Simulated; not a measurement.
# InS monolayer: modes against biaxial strain in the plane of the sheet

Wanted: the shifts of the zone-centre modes of InS monolayer with strain.

Method: DFT PBEsol, scalar-relativistic, plane waves, PAW; PAW set soft_1.

This is a report of a sequence of runs, with most program output left out.

### 1. The structure

The cell holds 4 atoms: 2 In and 2 S. Its edges and angles: a = 3.950 Å, b = 3.950 Å, c = 33.700 Å, α = 90.0°, β = 90.0°, γ = 120.0°. Vacuum lies along c. The height across the vacuum is the one that the program set for its solve, not the one typed.

### 2. Relaxation

Harmonic phonons are second derivatives at a point where the forces vanish, and they are wanted at zero stress, so atoms and cell are relaxed first. The program lengthens the typed cell of 22.0 Å along the normal to 33.7 Å, as its cut-off of the electrostatics needs, and moves no atom.

Input file input.yaml:

```yaml
crystal:
  lattice:
    - [3.95, 0.0, 0.0]
    - [-1.975, 3.4208, 0.0]
    - [0.0, 0.0, 22.0]
  atoms:
    - { symbol: In, position: [0.333333, 0.666667, 0.563636] }
    - { symbol: In, position: [0.333333, 0.666667, 0.436364] }
    - { symbol: S, position: [0.666667, 0.333333, 0.6125] }
    - { symbol: S, position: [0.666667, 0.333333, 0.3875] }
  periodic: [true, true, false]
kpoints:
  mp_grid: { grid: [9, 9, 1] }
hamiltonian:
  xc: pbesol
  pseudopotentials: { kind: paw, paw: { folder: soft_1 }, xc_functional: pbe }
scf:
  occupations: { method: gaussian, width: 0.02 }
output:
  forces: true
  stress: true
  eigenvalues: true
relax:
  adjacent_minimum: "off"
  f_tol: 0.005
  max_steps: 80
  cell: { stress_2d_tol: 0.02 }
```

The run is started by

```bash
dft run input.yaml --threads 4 --pin off --max-ram 16384MiB --backend cpu --events-out ev --progress --plain --runs-dir out
```

The job ended after 23 s (4 threads of Arm Neoverse V1, shared host; peak memory 0.72 GiB).

The steps of the relaxation:

```csv
step,energy less that of the first step (eV),largest force component (eV/Å),volume (Å³)
1,0.0000,0.3777,455.36
2,-0.0474,0.4321,437.33
3,-0.0603,0.0742,435.16
4,-0.0629,0.0071,431.33
5,-0.0630,0.0001,431.32
6*,-0.0623,0.0001,431.32
```

Relaxation steps marked * repeat the geometry before them on a plane-wave basis chosen anew for their cell, so energy and pressure can jump there.

Forces are held to the 12 operations that the run works with; a distortion that breaks them can't arise in this run.

```csv
cell as run,before,after,change
a (Å),3.950,3.844,-2.7 %
b (Å),3.950,3.844,-2.7 %
```

The atoms that moved most (Å, along periodic axes as changes of fractional coordinates times the final cell, across vacuum about the mean position):

```csv
atom,dx,dy,dz,length
S4,0.000,0.000,-0.101,0.101
S3,0.000,0.000,0.101,0.101
In2,0.000,0.000,0.011,0.011
In1,0.000,0.000,-0.011,0.011
```

Numbers from this step:

```
gap on the k-mesh : 1.885 eV
area per atom     : 3.2 Å²
```

The relaxation ends with a largest force component of 1.3e-4 eV/Å.

### 3. Tight relaxation

Phonons need small forces and stress, so the relaxation is finished with tight tolerances on 9×9×1 k points.

Input file input.yaml:

```yaml
crystal:
  lattice:
    - [3.844339704, 0.0, 0.0]
    - [-1.922169852, 3.3292958445, 0.0]
    - [0.0, 0.0, 33.7]
  atoms:
    - { symbol: In, position: [0.3333333333, 0.6666666667, 0.3676168625] }
    - { symbol: In, position: [0.3333333333, 0.6666666667, 0.2852021286] }
    - { symbol: S, position: [0.6666666667, 0.3333333333, 0.4028575904] }
    - { symbol: S, position: [0.6666666667, 0.3333333333, 0.2499614007] }
  periodic: [true, true, false]
kpoints:
  mp_grid: { grid: [9, 9, 1] }
hamiltonian:
  xc: pbesol
  pseudopotentials: { kind: paw, paw: { folder: soft_1 }, xc_functional: pbe }
scf:
  occupations: { method: fixed }
output:
  forces: true
  stress: true
  eigenvalues: true
  write_density: true
  write_potential: true
  elf: true
  volumetric_format: npy
relax:
  adjacent_minimum: "off"
  f_tol: 0.001
  max_steps: 60
  cell: { stress_2d_tol: 0.002 }
```

Wall time 13 s (4 threads); peak memory 0.69 GiB; 49 s of CPU time.

Little changed from the start: no atom moved by 0.005 Å and no cell edge by 0.1 %.

Numbers from this step:

| Quantity | Value |
| --- | --- |
| gap on the k-mesh | 1.886 eV |

Valence density in the ac plane at fractional y = 0.333, with atoms of S within 0.2 Å of it. It is the smooth field of the valence electrons, not physical close to the nuclei.

Values in units of 1e-1 e/Å³, 24 rows by 14 columns, each cell a mean:
```
0.0 0.0 0.0 0.0 0.0 0.0 0.0 0.0 0.0 0.0 0.0 0.0 0.0 0.0
0.0 0.0 0.0 0.0 0.0 0.0 0.0 0.0 0.0 0.0 0.0 0.0 0.0 0.0
0.0 0.0 0.0 0.0 0.0 0.0 0.0 0.0 0.0 0.0 0.0 0.0 0.0 0.0
0.0 0.0 0.0 0.0 0.0 0.0 0.0 0.0 0.0 0.0 0.0 0.0 0.0 0.0
0.0 0.0 0.0 0.0 0.0 0.0 0.0 0.0 0.0 0.0 0.0 0.0 0.0 0.0
0.0 0.0 0.0 0.0 0.0 0.0 0.0 0.0 0.0 0.0 0.0 0.0 0.0 0.0
0.0 0.0 0.0 0.0 0.0 0.0 0.0 0.0 0.0 0.0 0.0 0.0 0.0 0.0
0.0 0.0 0.0 0.0 0.0 0.0 0.0 0.0 0.0 0.0 0.0 0.0 0.0 0.0
0.0 0.0 0.0 0.0 0.0 0.0 0.0 0.0 0.0 0.0 0.0 0.0 0.0 0.0
0.0 0.0 0.0 0.0 0.0 0.0 0.0 0.0 0.0 0.0 0.0 0.0 0.0 0.0
0.0 0.0 0.0 0.0 0.0 0.0 0.0 0.0 0.0 0.0 0.0 0.0 0.0 0.0
0.0 0.0 0.0 0.0 0.0 0.0 0.0 0.0 0.0 0.0 0.0 0.0 0.0 0.0
0.0 0.0 0.0 0.0 0.0 0.0 0.0 0.0 0.1 0.1 0.1 0.0 0.0 0.0
0.5 0.3 0.2 0.2 0.4 0.9 1.8 3.5 4.7 5.2 5.0 4.0 2.4 1.2
2.2 1.6 1.5 1.6 1.9 3.2 5.5 8.7 8.6 6.7 7.7 9.0 6.8 4.0
1.4 1.7 2.0 1.9 1.6 1.2 1.1 1.1 1.1 1.2 1.1 1.1 1.0 1.1
1.1 1.4 1.6 1.6 1.3 1.0 0.8 0.6 0.6 0.6 0.6 0.6 0.7 0.8
2.3 1.9 1.9 1.9 2.1 3.0 4.8 7.3 7.3 6.1 6.8 7.5 5.7 3.6
0.8 0.4 0.3 0.4 0.7 1.5 2.9 5.4 6.4 6.3 6.4 5.9 3.8 2.0
0.0 0.0 0.0 0.0 0.0 0.0 0.1 0.1 0.1 0.2 0.1 0.1 0.1 0.1
0.0 0.0 0.0 0.0 0.0 0.0 0.0 0.0 0.0 0.0 0.0 0.0 0.0 0.0
0.0 0.0 0.0 0.0 0.0 0.0 0.0 0.0 0.0 0.0 0.0 0.0 0.0 0.0
0.0 0.0 0.0 0.0 0.0 0.0 0.0 0.0 0.0 0.0 0.0 0.0 0.0 0.0
0.0 0.0 0.0 0.0 0.0 0.0 0.0 0.0 0.0 0.0 0.0 0.0 0.0 0.0
```
Columns run along a (3.8 Å), rows up along c (33.7 Å). Atoms in or near the plane, at fractional coordinates: S at (0.67, 0.40), S at (0.67, 0.25).

Electrostatic potential energy in the ac plane at fractional y = 0.333, with atoms of S within 0.2 Å of it. With pseudopotentials it is smooth inside the atoms' cores, unlike the true potential.

Ten even steps from '_' (-22 eV) to '@' (0 eV), each cell a mean:
```
@@@@@@@@@@@@@@@@@@@@@@@@@@@@
@@@@@@@@@@@@@@@@@@@@@@@@@@@@
@@@@@@@@@@@@@@@@@@@@@@@@@@@@
@@@@@@@@@@@@@@@@@@@@@@@@@@@@
@@@@@@@@@@@@@@@@@@@@@@@@@@@@
@@@@@@@@@@@@@@@@@@@@@@@@@@@@
@@@@@@@@@@@@@@@@@@@@@@@@@@@@
@@@@@@@@@@@@@@@@@@@@@@@@@@@@
@@@@@@@@@@@@@@@@@@@@@@@@@@@@
@@@@@@@@@@@@@@@@@@@@@@@@@@@@
@@@@@@@@@@@@@@@@@@@@@@@@@@@@
@@@@@@@@@@@@@@@@@@@@@@@@@@@@
@@@@@@@@@@@@@@@@@@@@@@@@@@@@
@@@@@@@@@@@@%%**++++++**##@@
############==..________--**
##******####%%%%%%%%%%%%%%%%
####**####%%%%%%@@@@@@%%%%%%
##********##++::......::==**
@@@@@@@@@@%%##==------==**%%
@@@@@@@@@@@@@@@@@@@@@@@@@@@@
@@@@@@@@@@@@@@@@@@@@@@@@@@@@
@@@@@@@@@@@@@@@@@@@@@@@@@@@@
@@@@@@@@@@@@@@@@@@@@@@@@@@@@
@@@@@@@@@@@@@@@@@@@@@@@@@@@@
```
Columns run along a (3.8 Å; values clipped at the 3rd and 97th percentile), rows up along c (33.7 Å). Atoms in or near the plane, at fractional coordinates: S at (0.67, 0.40), S at (0.67, 0.25).

ELF in the ac plane at fractional y = 0.333, with atoms of S within 0.2 Å of it. It is the smooth field of the valence electrons, not physical close to the nuclei.

Values, 24 rows by 14 columns, each cell a mean:
```
0.00 0.00 0.00 0.00 0.00 0.00 0.00 0.00 0.00 0.00 0.00 0.00 0.00 0.00
0.00 0.00 0.00 0.00 0.00 0.00 0.00 0.00 0.00 0.00 0.00 0.00 0.00 0.00
0.00 0.00 0.00 0.00 0.00 0.00 0.00 0.00 0.00 0.00 0.00 0.00 0.00 0.00
0.00 0.00 0.00 0.00 0.00 0.00 0.00 0.00 0.00 0.00 0.00 0.00 0.00 0.00
0.00 0.00 0.00 0.00 0.00 0.00 0.00 0.00 0.00 0.00 0.00 0.00 0.00 0.00
0.00 0.00 0.00 0.00 0.00 0.00 0.00 0.00 0.00 0.00 0.00 0.00 0.00 0.00
0.00 0.00 0.00 0.00 0.00 0.00 0.00 0.00 0.00 0.00 0.00 0.00 0.00 0.00
0.00 0.00 0.00 0.00 0.00 0.00 0.00 0.00 0.00 0.00 0.00 0.00 0.00 0.00
0.00 0.00 0.00 0.00 0.00 0.00 0.00 0.00 0.00 0.00 0.00 0.00 0.00 0.00
0.00 0.00 0.00 0.00 0.00 0.00 0.00 0.00 0.00 0.00 0.00 0.00 0.00 0.00
0.00 0.00 0.00 0.00 0.00 0.00 0.00 0.00 0.00 0.00 0.00 0.00 0.00 0.00
0.00 0.00 0.00 0.00 0.00 0.00 0.00 0.00 0.00 0.00 0.00 0.00 0.00 0.00
0.02 0.00 0.00 0.00 0.01 0.04 0.10 0.16 0.20 0.22 0.21 0.18 0.12 0.07
0.29 0.09 0.02 0.05 0.21 0.50 0.68 0.80 0.82 0.82 0.82 0.81 0.74 0.59
0.41 0.22 0.14 0.17 0.33 0.60 0.76 0.75 0.52 0.35 0.43 0.68 0.79 0.69
0.25 0.28 0.30 0.29 0.26 0.23 0.22 0.24 0.25 0.26 0.26 0.24 0.22 0.22
0.28 0.33 0.35 0.34 0.30 0.23 0.17 0.14 0.14 0.14 0.14 0.14 0.15 0.20
0.35 0.21 0.17 0.19 0.30 0.51 0.68 0.71 0.56 0.45 0.50 0.67 0.72 0.60
0.37 0.13 0.04 0.07 0.27 0.59 0.76 0.83 0.77 0.71 0.74 0.82 0.80 0.68
0.04 0.01 0.00 0.00 0.02 0.09 0.18 0.28 0.33 0.35 0.34 0.30 0.22 0.13
0.00 0.00 0.00 0.00 0.00 0.00 0.00 0.00 0.01 0.01 0.01 0.01 0.00 0.00
0.00 0.00 0.00 0.00 0.00 0.00 0.00 0.00 0.00 0.00 0.00 0.00 0.00 0.00
0.00 0.00 0.00 0.00 0.00 0.00 0.00 0.00 0.00 0.00 0.00 0.00 0.00 0.00
0.00 0.00 0.00 0.00 0.00 0.00 0.00 0.00 0.00 0.00 0.00 0.00 0.00 0.00
```
Columns run along a (3.8 Å), rows up along c (33.7 Å). Atoms in or near the plane, at fractional coordinates: S at (0.67, 0.40), S at (0.67, 0.25).

The largest force component left is 0.27 meV/Å, within the tolerances set.

### 4. Zone-centre response at rest

The force constants come from the linear response of the density to a displacement.

The modes at rest are the reference of the series.

input.yaml, the sections that differ from step 3:

```yaml
crystal:
  lattice:
    - [3.844201171, 0.0, 0.0]
    - [-1.9221005855, 3.3291758713, 0.0]
    - [0.0, 0.0, 33.7]
  atoms:
    - { symbol: In, position: [0.3333333333, 0.6666666667, 0.36761857] }
    - { symbol: In, position: [0.3333333333, 0.6666666667, 0.2852004211] }
    - { symbol: S, position: [0.6666666667, 0.3333333333, 0.4028629419] }
    - { symbol: S, position: [0.6666666667, 0.3333333333, 0.2499560492] }
  periodic: [true, true, false]
output:
  eigenvalues: true
phonons:
  method: dfpt
# kpoints, hamiltonian, scf: as in step 3
# relax: removed
```

Wall time 70 s (4 threads); peak memory 1.4 GiB.

Numbers from this step:

* sum-rule residual before enforcement: 3.09e-5 eV/Å²
* point group: -6m2
* highest optical mode at the zone centre (no LO-TO term): 289.7 cm⁻¹
* lowest optical zone-centre mode: 42.25 cm⁻¹

Without the LO-TO term. Patterns of degenerate modes are one choice out of their space. The modes at Γ (shares of kinetic energy by element, %):

```
mode  frequency (cm⁻¹)  symmetry  In %  S %
   1               0.0  acoustic    78   22
   2               0.0  acoustic    78   22
   3               0.0  acoustic    78   22
   4              42.2       E''    81   19
   5              42.2       E''    81   19
   6             134.8       A1'    67   33
   7             250.0       E''    19   81
   8             250.0       E''    19   81
   9             252.1        E'    22   78
  10             252.1        E'    22   78
  11             281.7      A2''    22   78
  12             289.7       A1'    33   67
```

Displacements in mode 4 (42.2 cm⁻¹), the largest set to 1:
```
In1  0.40 -1.00  0.00
In2 -0.40  1.00  0.00
S3   0.37 -0.92  0.00
S4  -0.37  0.92  0.00
```

Displacements in mode 9 (252.1 cm⁻¹), the largest set to 1:
```
In1  0.03 -0.28  0.00
In2  0.03 -0.28  0.00
S3  -0.11  1.00  0.00
S4  -0.11  1.00  0.00
```

Before it was imposed, the acoustic sum rule was missed by 3.1e-5 eV/Å². Small misses are needed for a sound result but don't prove that mesh and cutoff are converged. The lowest optical mode is real, 42.2 cm⁻¹.

### 5. A member of the series: biaxial strain of +5 % in the plane of the sheet

The cell takes a biaxial strain of +5 % in the plane of the sheet. The cell is held, and the atoms relax in it.

input.yaml, the sections that differ from step 4:

```yaml
crystal:
  lattice:
    - [4.0364112295, 0.0, 0.0]
    - [-2.0182056148, 3.4956346649, 0.0]
    - [0.0, 0.0, 33.7]
  atoms:
    - { symbol: In, position: [0.3333333333, 0.6666666667, 0.3677459079] }
    - { symbol: In, position: [0.3333333333, 0.6666666667, 0.2850730832] }
    - { symbol: S, position: [0.6666666667, 0.3333333333, 0.4002843877] }
    - { symbol: S, position: [0.6666666667, 0.3333333333, 0.2525346034] }
  periodic: [true, true, false]
output:
  forces: true
  stress: true
  eigenvalues: true
relax:
  adjacent_minimum: "off"
  f_tol: 0.001
  max_steps: 60
# kpoints, hamiltonian, scf: as in step 4
# phonons: removed
```

Wall time 17 s (4 threads); peak memory 0.72 GiB; 66 s of CPU time.

Step by step:

```
step  energy less that of the first step (eV)  largest force component (eV/Å)
   1                                   0.0000                          0.1338
   2                                  -0.0016                          0.0959
   3                                  -0.0031                          0.0029
   4                                  -0.0031                          0.0030
   5                                  -0.0031                          0.0001
```

The run keeps the 12 symmetry operations that it works with, so distortions that break them were not tested.

The atoms that moved most (Å):

```csv
atom,dx,dy,dz,length
S3,0.000,0.000,-0.022,0.022
S4,0.000,0.000,0.022,0.022
```

Final coordinates:

```xyz
4
Lattice="4.0364 0.0000 0.0000 -2.0182 3.4956 0.0000 0.0000 0.0000 33.7000" Properties=species:S:1:pos:R:3
In    0.0000    2.3304   12.3941
In    0.0000    2.3304    9.6059
S     2.0182    1.1652   13.4673
S     2.0182    1.1652    8.5327
```

Numbers from this step:

| Quantity | Value |
| --- | --- |
| gap on the k-mesh | 1.043 eV |
| area per atom | 3.527 Å² |

The largest force component left is 0.088 meV/Å.

### 6. Zone-centre modes of the member: biaxial strain of +5 % in the plane of the sheet

The zone-centre modes follow for biaxial strain of +5 % in the plane of the sheet.

input.yaml, the sections that differ from step 5:

```yaml
crystal:
  lattice:
    - [4.0364112295, 0.0, 0.0]
    - [-2.0182056148, 3.4956346649, 0.0]
    - [0.0, 0.0, 33.7]
  atoms:
    - { symbol: In, position: [0.3333333333, 0.6666666667, 0.3677762027] }
    - { symbol: In, position: [0.3333333333, 0.6666666667, 0.2850427884] }
    - { symbol: S, position: [0.6666666667, 0.3333333333, 0.3996219439] }
    - { symbol: S, position: [0.6666666667, 0.3333333333, 0.2531970472] }
  periodic: [true, true, false]
output:
  eigenvalues: true
phonons:
  method: dfpt
# kpoints, hamiltonian, scf: as in step 5
# relax: removed
```

It took 83 s on 4 threads; peak memory 1.5 GiB.

Numbers from this step:

* sum-rule residual before enforcement: 1.14e-4 eV/Å²
* highest optical mode at the zone centre (no LO-TO term): 256.8 cm⁻¹
* lowest optical zone-centre mode: 41.99 cm⁻¹

Without the LO-TO term. Patterns of degenerate modes are one choice out of their space. The modes at Γ (shares of kinetic energy by element, %):

```
mode  frequency (cm⁻¹)  symmetry  In %  S %
   1               0.0  acoustic    78   22
   2               0.0  acoustic    78   22
   3               0.0  acoustic    78   22
   4              42.0       E''    82   18
   5              42.0       E''    82   18
   6             131.4       A1'    62   38
   7             231.3       E''    18   82
   8             231.3       E''    18   82
   9             233.3        E'    22   78
  10             233.3        E'    22   78
  11             246.3      A2''    22   78
  12             256.8       A1'    38   62
```

Displacements in mode 4 (42.0 cm⁻¹), the largest set to 1:
```
In1  0.15  1.00  0.00
In2 -0.15 -1.00  0.00
S3   0.13  0.90  0.00
S4  -0.13 -0.90  0.00
```

Displacements in mode 12 (256.8 cm⁻¹), the largest set to 1:
```
In1  0.00  0.00 -0.41
In2  0.00  0.00  0.41
S3   0.00  0.00  1.00
S4   0.00  0.00 -1.00
```

The lowest optical mode is real, 42.0 cm⁻¹, and the highest lies at 256.8 cm⁻¹.

For the highest optical mode at the zone centre (no LO-TO term), step 4 gave 290 cm⁻¹; this run, with strain 5 %, gives 257 cm⁻¹ (-11 %).

(Continued in part 2 of 2.)

[Logs are printed without paths, hosts, clocks, repeated set-up lines and the standing remarks that a program may print on its own settings, such as how far it seeks lower states.]

[Hosts, paths, dates, database ids (printed as entryN), source tags and the programs' standing remarks are cut or masked in the printed files.]
